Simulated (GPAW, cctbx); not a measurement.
## Reading charge transfer from structure factors

TiPd3, Pm-3m (no. 221), a = 3.9250 Å, b = 3.9250 Å, c = 3.9250 Å, α = 90.00°, β = 90.00°, γ = 90.00°.

```
atom  mult.  x    y    z
 Pd1      3  0  1/2  1/2
 Ti1      1  0    0    0
```

The structure was built from the Cu3Au structure type, with a starting volume within about 10 % of a database entry's, and then relaxed; it need not be the stable form.

Absolute values of the static structure factors of the conventional cell from DFT (PBE, GPAW) against free spherical atoms, in electrons:

| hkl | d (Å) | free atoms | crystal |
| --- | --- | --- | --- |
| 010 | 3.925 | 23.17 | 22.93 |
| 011 | 2.775 | 21.81 | 21.63 |
| 111 | 2.266 | 123.28 | 122.32 |
| 020 | 1.962 | 116.34 | 115.56 |
| 021 | 1.755 | 18.75 | 18.69 |
| 121 | 1.602 | 18.05 | 17.99 |
| 022 | 1.388 | 97.69 | 97.76 |
| 122 | 1.308 | 16.49 | 16.49 |
| 030 | 1.308 | 16.49 | 16.59 |
| 031 | 1.241 | 16.09 | 16.15 |

**Question.** Which way does charge move, and which reflections show it best?

Project each element's phase sum on the total phase. |F| rises if density moves to atoms that scatter in phase and falls if it moves to atoms that scatter against it; the rule is for low angles, since changes of shape take over beyond. Where all elements are in phase the terms compete, and the compactness of the donor's and the acceptor's density matters too.

| hkl | Pd in phase | Ti in phase | change (e) | (%) |
| --- | --- | --- | --- | --- |
| 010 | +1.0 | -1.0 | -0.24 | -1.0 |
| 011 | +1.0 | -1.0 | -0.18 | -0.8 |
| 111 | +3.0 | +1.0 | -0.96 | -0.8 |
| 020 | +3.0 | +1.0 | -0.79 | -0.7 |
| 021 | +1.0 | -1.0 | -0.06 | -0.3 |
| 121 | +1.0 | -1.0 | -0.05 | -0.3 |
| 022 | +3.0 | +1.0 | +0.08 | +0.1 |
| 122 | +1.0 | -1.0 | 0.00 | 0.0 |

Low-angle reflections that set elements apart and change by more than 0.05 e: 010, 011 and 021. The signs fit a gain of density on Ti and a loss on Pd. The best witness is 010, -1.0 %, where Ti enters with -1.0. The real-space density agrees: Voronoi charges Pd +0.07, Ti -0.20 e. The shortest bond, Pd–Pd, has Δρ = +0.05 e/Å³ at its midpoint.

Measured cost of the runs behind these results (TiPd3), on shared hosts:

| program | run | level | atoms | k-mesh | cutoff | hardware | wall time |
| --- | --- | --- | --- | --- | --- | --- | --- |
| GPAW | relaxation | PBE | 4 | 5×5×5 | 570 eV | 4 MPI ranks of Arm Neoverse N1 | 48 s |
| GPAW | SCF and density | PBE | 4 | 6×6×6 | 450 eV | 4 MPI ranks of Arm Neoverse N1 | 19 s |
| cctbx | structure factors | – | – | – | – | 1 thread of Arm Neoverse N1 | 0.4 s |

Each time is that of one step. Some steps read the files of earlier runs, which need not all be listed here.

[Outputs are excerpts: Python notices, other lines and further rows are left out; steps that failed or that the build refused (PBEsol, TPSS) are not shown.]

[Logs are printed without paths, hosts, clocks, repeated set-up lines and the standing remarks that a program may print on its own settings, such as how far it seeks lower states.]
